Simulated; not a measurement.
# N on Na(100): change of the work function, part 3 of 6

Aim: the work function of Na(100) at several coverages of N (bridge site), and the dipole that each adsorbate carries.

Plane-wave DFT, PBEsol, built-in PAW (the session's first sound run).

So far, work function, upper face (eV): step 2 (the clean slab) 2.60; step 3 (46 atoms, coverage 0.111 ML, cell 3x3) 2.60.

## Step 4: The covered slab, k-mesh 4×4×1, coverage 0.25 ML

System of this step: Na20N (N/Na(100)). The cell holds 21 atoms: 20 Na and 1 N. Cell: a = 8.460 Å, b = 8.460 Å, c = 27.151 Å, α = 90.0°, β = 90.0°, γ = 90.0°. Vacuum lies along c.

Another coverage, to see how the dipoles act on each other as their distance changes.

Input file input.yaml:

```yaml
crystal:
  lattice:
    - [8.46, 0.0, 0.0]
    - [0.0, 8.46, 0.0]
    - [0.0, 0.0, 27.1513898024]
  atoms:
    - { symbol: Na, position: [0.0, 0.0, 0.3314747446] }
    - { symbol: Na, position: [0.25, 0.25, 0.4093713096] }
    - { symbol: Na, position: [0.0, 0.0, 0.4818313153] }
    - { symbol: Na, position: [0.25, 0.25, 0.5546642111] }
    - { symbol: Na, position: [0.0, 0.0, 0.6291376799] }
    - { symbol: Na, position: [0.0, 0.5, 0.3314747446] }
    - { symbol: Na, position: [0.25, 0.75, 0.4093713096] }
    - { symbol: Na, position: [0.0, 0.5, 0.4818313153] }
    - { symbol: Na, position: [0.25, 0.75, 0.5546642111] }
    - { symbol: Na, position: [0.0, 0.5, 0.6291376799] }
    - { symbol: Na, position: [0.5, 0.0, 0.3314747446] }
    - { symbol: Na, position: [0.75, 0.25, 0.4093713096] }
    - { symbol: Na, position: [0.5, 0.0, 0.4818313153] }
    - { symbol: Na, position: [0.75, 0.25, 0.5546642111] }
    - { symbol: Na, position: [0.5, 0.0, 0.6291376799] }
    - { symbol: Na, position: [0.5, 0.5, 0.3314747446] }
    - { symbol: Na, position: [0.75, 0.75, 0.4093713096] }
    - { symbol: Na, position: [0.5, 0.5, 0.4818313153] }
    - { symbol: Na, position: [0.75, 0.75, 0.5546642111] }
    - { symbol: Na, position: [0.5, 0.5, 0.6291376799] }
    - { symbol: "N", position: [0.25, 0.0, 0.6685252554] }
kpoints:
  mp_grid: { grid: [4, 4, 1] }
hamiltonian:
  xc: pbesol
scf:
  occupations: { method: fermi_dirac, width: 0.1 }
  convergence: { dr2_threshold: 1.0e-08 }
efield:
  axis: 3
  dipole_correction: true
  ramp_position: 0.97
  ramp_width: 0.06
relax:
  f_tol: 0.02
  max_steps: 60
  constraints: [{ sites: [0, 1, 5, 6, 10, 11, 15, 16] }]
output:
  bader: true
  dos: { projected: true, e_range: [-8, 4] }
  write_potential: true
  write_density: true
  volumetric_format: npy
  elf: true
```

Command:

```
$ dft run input.yaml --threads 8 --pin off --max-ram 12288MiB --backend cpu --events-out ev --progress --plain --runs-dir out
```

Numbers of over 12 decimals in the logs are rounded to 6 here.

The program printed:

```text
[...]
Crystal: 21 atoms, lattice volume = 1943.268 Å³
Basis set: ecut = 420 eV, 37903 PW (Γ), exchange–correlation on 120×120×384 points (8 copies of the dense FFT grid, shifted against one another)
Bands: 114, of which v1, the nominal top of the filled ones, is band 93 counted from 1 (92 counted from 0)
Symmetry: 4 space group operations
[...]
k-points: 9 of 16
[...]
SCF iter   1: F=—  HF=-29890.174467 eV  |F-HF|=—  |Δ(HF+E_count)|=         —  Δρ=8.53e-3  dr2=6.92e0  ethr=1.77e-3  p=-0.312 e·Å  D=-2.91e-2 V/Å  ΔV_dip=0.79 eV  dr2_dipole=1.95e0  V_vac-E_F(+/−)=3.57/2.78 eV  ⟨swp⟩=15.7  Hψ=5564  notcnv=0
[...]
SCF iter  11: F=-29889.949175 eV  HF=-29889.949175 eV  |F-HF|=6.91e-11  |Δ(HF+E_count)|=   1.59e-8  Δρ=5.82e-8  dr2=3.14e-10  ethr=5.41e-12  p=-0.402 e·Å  D=-3.75e-2 V/Å  ΔV_dip=1.02 eV  dr2_dipole=7.55e-11  V_vac-E_F(+/−)=3.64/2.62 eV  ⟨swp⟩=9.7  Hψ=5365  notcnv=0
SCF 1 converged in 11 iterations: F = -29889.949175 eV  dr2 = 3.14e-10
[...]
relax step   1: F+E_penalty+E_count = -29889.94917489 eV  Δ(F+E_penalty+E_count) = +0.000e0 eV  max|allowed force component| = 1.207e0 eV/Å  Δτ_max = 0.0000 Å  (11 SCF iters, accepted)
[...]
SCF iter   9: F=-29890.228648 eV  HF=-29890.228648 eV  |F-HF|=3.73e-8  |Δ(HF+E_count)|=   1.57e-8  Δρ=3.03e-7  dr2=2.79e-9  ethr=5.41e-12  p=-0.332 e·Å  D=-3.09e-2 V/Å  ΔV_dip=0.84 eV  dr2_dipole=2.01e-10  V_vac-E_F(+/−)=3.46/2.62 eV  ⟨swp⟩=7.3  Hψ=5802  notcnv=0
SCF 2 converged in 9 iterations: F = -29890.228648 eV  dr2 = 2.79e-9
[...]
relax step   2: F+E_penalty+E_count = -29890.22864776 eV  Δ(F+E_penalty+E_count) = -2.795e-1 eV  max|allowed force component| = 1.010e0 eV/Å  Δτ_max = 0.1947 Å  (9 SCF iters, accepted)
[...]
SCF iter   9: F=-29890.489633 eV  HF=-29890.489633 eV  |F-HF|=1.01e-8  |Δ(HF+E_count)|=   2.01e-8  Δρ=1.57e-7  dr2=1.06e-9  ethr=1.00e-12  p=-0.264 e·Å  D=-2.46e-2 V/Å  ΔV_dip=0.67 eV  dr2_dipole=1.78e-10  V_vac-E_F(+/−)=3.29/2.63 eV  ⟨swp⟩=6.2  Hψ=5632  notcnv=0
SCF 3 converged in 9 iterations: F = -29890.489633 eV  dr2 = 1.06e-9
relax step   3: F+E_penalty+E_count = -29890.48963335 eV  Δ(F+E_penalty+E_count) = -2.610e-1 eV  max|allowed force component| = 9.425e-1 eV/Å  Δτ_max = 0.1948 Å  (9 SCF iters, accepted)
[... from here on, the SCF cycles and remarks between the steps are left out ...]
relax step   4: F+E_penalty+E_count = -29890.77937349 eV  Δ(F+E_penalty+E_count) = -2.897e-1 eV  max|allowed force component| = 1.043e0 eV/Å  Δτ_max = 0.1950 Å  (9 SCF iters, accepted)
relax step   5: F+E_penalty+E_count = -29891.11714821 eV  Δ(F+E_penalty+E_count) = -3.378e-1 eV  max|allowed force component| = 1.175e0 eV/Å  Δτ_max = 0.1950 Å  (9 SCF iters, accepted)
relax step   6: F+E_penalty+E_count = -29891.47303268 eV  Δ(F+E_penalty+E_count) = -3.559e-1 eV  max|allowed force component| = 1.154e0 eV/Å  Δτ_max = 0.1950 Å  (8 SCF iters, accepted)
relax step   7: F+E_penalty+E_count = -29891.76617577 eV  Δ(F+E_penalty+E_count) = -2.931e-1 eV  max|allowed force component| = 8.071e-1 eV/Å  Δτ_max = 0.1950 Å  (9 SCF iters, accepted)
relax step   8: F+E_penalty+E_count = -29891.89577466 eV  Δ(F+E_penalty+E_count) = -1.296e-1 eV  max|allowed force component| = 1.498e-1 eV/Å  Δτ_max = 0.1948 Å  (9 SCF iters, accepted)
relax step   9: F+E_penalty+E_count = -29891.98485530 eV  Δ(F+E_penalty+E_count) = -8.908e-2 eV  max|allowed force component| = 1.232e-1 eV/Å  Δτ_max = 0.2000 Å  (8 SCF iters, accepted)
relax step  10: F+E_penalty+E_count = -29892.05295163 eV  Δ(F+E_penalty+E_count) = -6.810e-2 eV  max|allowed force component| = 1.598e-1 eV/Å  Δτ_max = 0.1984 Å  (9 SCF iters, accepted)
relax step  11: F+E_penalty+E_count = -29892.13623460 eV  Δ(F+E_penalty+E_count) = -8.328e-2 eV  max|allowed force component| = 2.098e-1 eV/Å  Δτ_max = 0.1952 Å  (9 SCF iters, accepted)
relax step  12: F+E_penalty+E_count = -29892.25919101 eV  Δ(F+E_penalty+E_count) = -1.230e-1 eV  max|allowed force component| = 3.124e-1 eV/Å  Δτ_max = 0.1954 Å  (9 SCF iters, accepted)
relax step  13: F+E_penalty+E_count = -29892.43359438 eV  Δ(F+E_penalty+E_count) = -1.744e-1 eV  max|allowed force component| = 4.089e-1 eV/Å  Δτ_max = 0.1953 Å  (9 SCF iters, accepted)
relax step  14: F+E_penalty+E_count = -29892.64207357 eV  Δ(F+E_penalty+E_count) = -2.085e-1 eV  max|allowed force component| = 4.167e-1 eV/Å  Δτ_max = 0.1901 Å  (9 SCF iters, accepted)
relax step  15: F+E_penalty+E_count = -29892.82048118 eV  Δ(F+E_penalty+E_count) = -1.784e-1 eV  max|allowed force component| = 1.542e-1 eV/Å  Δτ_max = 0.1949 Å  (9 SCF iters, accepted)
relax step  16: F+E_penalty+E_count = -29892.86215461 eV  Δ(F+E_penalty+E_count) = -4.167e-2 eV  max|allowed force component| = 7.042e-2 eV/Å  Δτ_max = 0.2000 Å  (9 SCF iters, accepted)
relax step  17: F+E_penalty+E_count = -29892.86884127 eV  Δ(F+E_penalty+E_count) = -6.687e-3 eV  max|allowed force component| = 1.989e-2 eV/Å  Δτ_max = 0.0794 Å  (8 SCF iters, accepted)
SCF iter   1: F=—  HF=-29892.870510 eV  |F-HF|=—  |Δ(HF+E_count)|=         —  Δρ=2.72e-4  dr2=9.44e-3  ethr=8.58e-5  p=0.034 e·Å  D=3.16e-3 V/Å  ΔV_dip=-0.09 eV  dr2_dipole=1.96e-3  V_vac-E_F(+/−)=2.54/2.63 eV  ⟨swp⟩=3.0  Hψ=1707  notcnv=0
[...]
SCF iter   7: F=-29892.869196 eV  HF=-29892.869196 eV  |F-HF|=1.70e-9  |Δ(HF+E_count)|=   4.54e-9  Δρ=3.89e-7  dr2=3.39e-9  ethr=5.41e-12  p=0.034 e·Å  D=3.14e-3 V/Å  ΔV_dip=-0.09 eV  dr2_dipole=1.30e-10  V_vac-E_F(+/−)=2.54/2.63 eV  ⟨swp⟩=9.0  Hψ=5663  notcnv=0
SCF 18 converged in 7 iterations: F = -29892.869196 eV  dr2 = 3.39e-9
relax step  18: F+E_penalty+E_count = -29892.86919570 eV  Δ(F+E_penalty+E_count) = -3.544e-4 eV  max|allowed force component| = 1.253e-2 eV/Å  Δτ_max = 0.0409 Å  (7 SCF iters, accepted)
[...]
SCF converged after 7 iterations
Free energy (F): -29892.869196 eV
[...]
Internal energy: -29892.542931 eV  (E = F + TS)
E sigma→0 (E₀):  -29892.706064 eV
Entropy (-TS):   -0.326264 eV (-15.536 meV/atom)
Fermi energy:    -0.865365 eV
Dipole field:    D = 0.003138 V/Å  (p = 0.033696 e·Å, saw-weighted, corrected)
Work function:   Φ+ = 2.5422 eV   Φ− = 2.6274 eV
[...]
--- Forces (eV/Å), atoms counted from 1 ---
  atom   1  Na    -0.00073744     0.00000000     0.04299189
  atom   2  Na     0.00000000     0.01451998    -0.08180697
  atom   3  Na     0.00894386     0.00000000    -0.00628194
  atom   4  Na     0.00000000    -0.00050076     0.00442407
  atom   5  Na     0.01051164     0.00000000     0.00474324
  atom   6  Na    -0.01156863     0.00000000     0.01421581
  atom   7  Na     0.00000000    -0.01451998    -0.08180697
  atom   8  Na    -0.00162118     0.00000000     0.00369569
  atom   9  Na     0.00000000     0.00050076     0.00442407
  atom  10  Na     0.00193097     0.00000000    -0.00240482
  atom  11  Na     0.00073744     0.00000000     0.04299189
  atom  12  Na     0.00000000    -0.11898245     0.02277449
  atom  13  Na    -0.00894386     0.00000000    -0.00628194
  atom  14  Na     0.00000000    -0.00000379     0.00391359
  atom  15  Na    -0.01051164     0.00000000     0.00474324
  atom  16  Na     0.01156863     0.00000000     0.01421581
  atom  17  Na     0.00000000     0.11898245     0.02277449
  atom  18  Na     0.00162118     0.00000000     0.00369569
  atom  19  Na     0.00000000     0.00000379     0.00391359
  atom  20  Na    -0.00193097     0.00000000    -0.00240482
  atom  21  N      0.00000000     0.00000000    -0.01252981
  max |Σ_I F_I| component: 2.97e-7 eV/Å
--- Band table (eV; the first three rows and the last of 9) ---
  k-point 0: bands = [... 89 lower, -1.4096, -1.3925, -0.9878, -0.7687, -0.7613, -0.6272, -0.5719, -0.0157, ... 17 higher]
  k-point 1: bands = [... 89 lower, -1.4389, -1.4203, -0.8482, -0.8047, -0.6862, -0.5372, -0.3536, -0.3404, ... 17 higher]
  k-point 2: bands = [... 89 lower, -1.3393, -1.1453, -0.9763, -0.8919, -0.8517, -0.6553, -0.4547, -0.3031, ... 17 higher]
  k-point 8: bands = [... 89 lower, -1.4652, -1.3510, -1.3312, -1.0586, -1.0394, -0.8137, -0.2907, 0.1494, ... 17 higher]
--- Relaxed structure (18 steps of the walk, 18 accepted, 0 SCFs on fresh bases) ---
  F+E_penalty+E_count = -29892.86919570 eV   max|allowed force component| = 1.253e-2 eV/Å
  atoms:
    - { symbol: Na, position: [0.0, 0.0, 0.3314747446] }
    - { symbol: Na, position: [0.25, 0.25, 0.409371] }
    - { symbol: Na, position: [0.050640, 0.0, 0.497134] }
    - { symbol: Na, position: [0.25, 0.272835, 0.557322] }
    - { symbol: Na, position: [0.046311, 0.0, 0.616211] }
    - { symbol: Na, position: [0.0, 0.5, 0.3314747446] }
    - { symbol: Na, position: [0.25, 0.75, 0.409371] }
    - { symbol: Na, position: [-0.00348309, 0.5, 0.478556] }
    - { symbol: Na, position: [0.25, 0.727165, 0.557322] }
    - { symbol: Na, position: [-0.015813, 0.5, 0.634716] }
    - { symbol: Na, position: [0.5, 0.0, 0.3314747446] }
    - { symbol: Na, position: [0.75, 0.25, 0.409371] }
    - { symbol: Na, position: [0.449360, 0.0, 0.497134] }
    - { symbol: Na, position: [0.75, 0.252940, 0.553362] }
    - { symbol: Na, position: [0.453689, 0.0, 0.616211] }
    - { symbol: Na, position: [0.5, 0.5, 0.3314747446] }
    - { symbol: Na, position: [0.75, 0.75, 0.409371] }
    - { symbol: Na, position: [0.503483, 0.5, 0.478556] }
    - { symbol: Na, position: [0.75, 0.747060, 0.553362] }
    - { symbol: Na, position: [0.515813, 0.5, 0.634716] }
    - { symbol: N, position: [0.25, 0.0, 0.558913] }
--- Bader charges: 21 sites ---
  site symbol  charge [e]  shift [e]
     0     Na     -0.0992     0.0000
     1     Na      0.0754     0.0000
     2     Na      0.5894     0.0002
     3     Na      0.5764     0.0002
     4     Na      0.5750     0.0002
     5     Na     -0.1268     0.0000
     6     Na      0.0754     0.0000
     7     Na     -0.3471     0.0000
     8     Na      0.5763     0.0002
     9     Na     -0.3088     0.0000
    10     Na     -0.0991     0.0000
    11     Na      0.2118     0.0000
    12     Na      0.5894     0.0002
    13     Na     -0.0530     0.0000
    14     Na      0.5750     0.0002
    15     Na     -0.1268     0.0000
    16     Na      0.2118     0.0000
    17     Na     -0.3471     0.0000
    18     Na     -0.0530     0.0000
    19     Na     -0.3088     0.0000
    20      N     -2.1864     0.0010
  estimated error of the sums over rays = 5.8e-4 e
```

It took 6 min on 8 threads of Arm Neoverse V2, shared host; peak memory 7.7 GiB.

This run has no spin polarisation although its electron count is odd.

Relaxation path:

```csv
step,energy less that of the first step (eV),largest force component (eV/Å)
1,0.0000,1.2071
2,-0.2795,1.0105
3,-0.5405,0.9425
4,-0.8302,1.0432
5,-1.1680,1.1749
6,-1.5239,1.1545
7,-1.8170,0.8071
8,-1.9466,0.1498
9,-2.0357,0.1232
10,-2.1038,0.1598
11,-2.1871,0.2098
12,-2.3100,0.3124
13,-2.4844,0.4089
14,-2.6929,0.4167
15,-2.8713,0.1542
16,-2.9130,0.0704
17,-2.9197,0.0199
18,-2.9200,0.0125
```

Forces are held to the 4 operations that the run works with; a distortion that breaks them can't arise in this run.

The atoms that moved most (Å):

```csv
atom,dx,dy,dz,length
N21,0.000,0.000,-2.976,2.976
Na3,0.428,0.000,0.415,0.597
Na13,-0.428,0.000,0.415,0.597
Na5,0.392,0.000,-0.351,0.526
Na15,-0.392,0.000,-0.351,0.526
Na4,0.000,0.193,0.072,0.206
Na9,0.000,-0.193,0.072,0.206
Na10,-0.134,0.000,0.151,0.202
```

Final coordinates:

```xyz
21
Lattice="8.4600 0.0000 0.0000 0.0000 8.4600 0.0000 0.0000 0.0000 27.1514" Properties=species:S:1:pos:R:3
Na    0.0000    0.0000    9.0000
Na    2.1150    2.1150   11.1150
Na    0.4284    0.0000   13.4979
Na    2.1150    2.3082   15.1321
Na    0.3918    0.0000   16.7310
Na    0.0000    4.2300    9.0000
Na    2.1150    6.3450   11.1150
Na   -0.0295    4.2300   12.9935
Na    2.1150    6.1518   15.1321
Na   -0.1338    4.2300   17.2334
Na    4.2300    0.0000    9.0000
Na    6.3450    2.1150   11.1150
Na    3.8016    0.0000   13.4979
Na    6.3450    2.1399   15.0246
Na    3.8382    0.0000   16.7310
Na    4.2300    4.2300    9.0000
Na    6.3450    6.3450   11.1150
Na    4.2595    4.2300   12.9935
Na    6.3450    6.3201   15.0246
Na    4.3638    4.2300   17.2334
N     2.1150    0.0000   15.1753
```

Numbers from this step:

* energy at zero smearing: -29892.7061 eV
* work function, upper face: 2.542 eV
* work function, lower face: 2.627 eV
* dipole along the normal: 0.03370 e·Å
* step between the vacuum levels: -0.08520 eV

The density of states has structure finer than the step of the table below, so its rows give means over 0.25 eV, whole bins alone (the curve runs from -8 to 1.98 eV). Peaks (eV: height): -0.540: 24.1, 0.150: 20.6, 0.660: 25.8, 1.140: 25.7, 1.230: 21.7, 1.710: 22.4, 1.920: 20.6.

The density of states by energy, zero at the Fermi level; means over each step:

```csv
energy (eV),density of states (states/eV a cell)
-3.25,0
-3.00,0.182
-2.75,4.17
-2.50,3.13
-2.25,6.46
-2.00,3.90
-1.75,10.2
-1.50,11.7
-1.25,8.88
-1.00,6.64
-0.75,10.3
-0.50,13.2
-0.25,5.59
0.00,11.0
0.25,11.0
0.50,14.1
0.75,12.6
1.00,11.3
1.25,16.6
1.50,14.4
1.75,14.0
```

Projected DOS per atom over height of the atomic layer and energy from the Fermi level. Layers: Na4 Na4 Na2 Na2 Na4N Na2 Na2 from below.

Values in states/eV, 22 rows by 7 columns, each cell a mean:
```
0.25 0.30 0.25 0.36 0.25 0.27 0.22
0.38 0.25 0.25 0.34 0.33 0.60 0.29
0.28 0.31 0.22 0.28 0.32 0.41 0.22
0.51 0.47 0.36 0.36 0.46 0.45 0.53
0.59 0.35 0.33 0.31 0.36 0.37 0.61
0.56 0.46 0.62 0.21 0.61 0.20 0.58
0.38 0.30 0.33 0.14 0.54 0.13 0.49
0.38 0.33 0.30 0.33 1.14 0.46 0.24
0.20 0.30 0.21 0.32 0.53 0.23 0.23
0.17 0.30 0.25 0.23 0.31 0.12 0.22
0.08 0.22 0.35 0.12 0.16 0.02 0.08
0.00 0.00 0.00 0.00 0.00 0.00 0.00
0.00 0.00 0.00 0.00 0.00 0.00 0.00
0.00 0.00 0.00 0.00 0.00 0.00 0.00
0.00 0.00 0.00 0.00 0.00 0.00 0.00
0.00 0.00 0.00 0.00 0.00 0.00 0.00
0.00 0.00 0.00 0.00 0.00 0.00 0.00
0.00 0.00 0.00 0.00 0.00 0.00 0.00
0.00 0.00 0.00 0.00 0.00 0.00 0.00
0.00 0.00 0.00 0.00 0.00 0.00 0.00
0.00 0.00 0.00 0.00 0.00 0.00 0.00
0.00 0.00 0.00 0.00 0.00 0.00 0.00
```
Columns: height of the atomic layer (Å) from 9 to 17.2 (not evenly spaced); rows upwards: energy from the Fermi level (eV) from -7.96 to 1.95.

ELF in the ca plane at fractional y = 0.000, with atoms of Na and N within 0.2 Å of it. It is the smooth field of the valence electrons, not physical close to the nuclei.

Ten even steps from '0' (0.00) to '9' (0.81), each cell a mean:
```
20037566114654102553002102564000110000000000
21014652025554200000024310010001211000000000
32100100146554431111356642101123211000000000
44321113566554444445667777554544311000000000
45665567776554455556777888887654311000000000
45677888876544455566777888887654311000000000
45665567776554455566777888887654311000000000
44321012566554444445667777554444311000000000
32000100146554421001356642100123211000000000
21014662025554200000024310010001211000000000
20037566114654102553002102564100110000000000
10047356104653006656201016657300110000000000
20026674015653017436303116437300010000000000
21002331036664005665126413666200110000000000
33100001367765201331279851231000110000000000
34443235777765310002799995100011110000000000
34567778877666531136993599632232210000000000
34566778877666531136994698632232210000000000
34433235777765310002799995100011110000000000
33100001367765201431279851232000110000000000
21002331036664005665126413666200110000000000
20026774015653017436303116437300010000000000
10047356104653006666201016657300110000000000
```
Columns run along c (16.0 Å, from fractional 0.26 to 0.85 of the cell), rows up along a (8.5 Å). Atoms in or near the plane, at fractional coordinates: Na at (0.33, 0.00), Na at (0.50, 0.05), Na at (0.62, 0.05), Na at (0.33, 0.50), Na at (0.50, 0.45), Na at (0.62, 0.45), N at (0.56, 0.25).

Electrostatic potential energy in the ca plane at fractional y = 0.000, with atoms of Na and N within 0.2 Å of it. With pseudopotentials it is smooth inside the atoms' cores, unlike the true potential.

Ten even steps from '0' (-52 eV) to '9' (2 eV), each cell a mean:
```
99983005899999998768999998667899999999999999
99987568999999999999999999889999999999999999
99999889999999999999999999999999999999999999
99999999999999999999999999999999999999999999
99999999999999999999999999999999999999999999
99999999999999999999999999999999999999999999
99999999999999999999999999999999999999999999
99999999999999999999999999999999999999999999
99998889999999999999999999999999999999999999
99987558999999999999999999889999999999999999
99983005899999998667999998657899999999999999
99972005899999986104899985004899999999999999
99985237899999985002899984002799999999999999
99998788999999986215899997225899999999999999
99999999999999998778999999878999999999999999
99999999999999999999974589999999999999999999
99999999999999999999930069999999999999999999
99999999999999999999930069999999999999999999
99999999999999999999984589999999999999999999
99999999999999998778999999878999999999999999
99998778999999986215899997215899999999999999
99985127899999985002899984002799999999999999
99972004899999986104899985004899999999999999
```
Columns run along c (16.0 Å, from fractional 0.26 to 0.85 of the cell; values clipped at the 3rd and 97th percentile), rows up along a (8.5 Å). Atoms in or near the plane, at fractional coordinates: Na at (0.33, 0.00), Na at (0.50, 0.05), Na at (0.62, 0.05), Na at (0.33, 0.50), Na at (0.50, 0.45), Na at (0.62, 0.45), N at (0.56, 0.25).

Valence density in the ca plane at fractional y = 0.000, with atoms of Na and N within 0.2 Å of it. It is the smooth field of the valence electrons, not physical close to the nuclei.

Values in e/Å³, 12 rows by 16 columns, each cell a mean:
```
 0  2  4  0  0  0  0  0  0  0  0  0  0  0  0  0
 0  0  0  0  0  0  0  0  0  0  0  0  0  0  0  0
 0  0  0  0  0  0  0  0  0  0  0  0  0  0  0  0
 0  0  0  0  0  0  0  0  0  0  0  0  0  0  0  0
 0  0  0  0  0  0  0  0  0  0  0  0  0  0  0  0
 0  3  6  0  0  0  2  0  0  2  1  0  0  0  0  0
 0  2  4  0  0  0 11  1  0  8  4  0  0  0  0  0
 0  0  0  0  0  0  1  0  0  1  0  0  0  0  0  0
 0  0  0  0  0  0  0  1  2  0  0  0  0  0  0  0
 0  0  0  0  0  0  0  1  2  0  0  0  0  0  0  0
 0  0  0  0  0  0  4  0  0  3  1  0  0  0  0  0
 0  3  6  0  0  0 10  1  0  8  4  0  0  0  0  0
```
Columns run along c (16.0 Å, from fractional 0.26 to 0.85 of the cell), rows up along a (8.5 Å). Atoms in or near the plane, at fractional coordinates: Na at (0.33, 0.00), Na at (0.50, 0.05), Na at (0.62, 0.05), Na at (0.33, 0.50), Na at (0.50, 0.45), Na at (0.62, 0.45), N at (0.56, 0.25).

The relaxation took 18 steps and lowered the energy by 2.9 eV; the largest force on the free atoms ends at 0.013 eV/Å.

By hand: a sheet of dipoles makes a step −p/(ε₀A) in the electron's potential. With e/ε₀ = 180.95 V·Å, p = 0.03370 e·Å and A = 71.57 Å², that is −180.95 × (0.03370) / 71.57 = -0.085 eV, and the two vacuum levels of the run differ by -0.085 eV.

The covered face has 2.54 eV, -0.06 eV against the clean one; the bare back face has moved by +0.03 eV, a measure of how thin the slab is. The added atoms end 2.1 Å under the highest substrate atom on average, so this is no overlayer any more.

(Part 3 of 6 ends here.)

[Logs are printed without paths, hosts, clocks, repeated set-up lines and the standing remarks that a program may print on its own settings, such as how far it seeks lower states.]

[Hosts, paths, dates, database ids (printed as entryN), source tags and the programs' standing remarks are cut or masked in the printed files.]

[Maps of the electrostatic potential energy from the program leave out the sawtooth potential of an applied field or a dipole correction, so their vacuum need not be flat; planar profiles and work functions include it.]

[The density of states shown here was stored with 400 of the rows of the run's finer table, so its peaks can read low, often by over a quarter, or be missed, and its means over a window can be off by a tenth or more.]
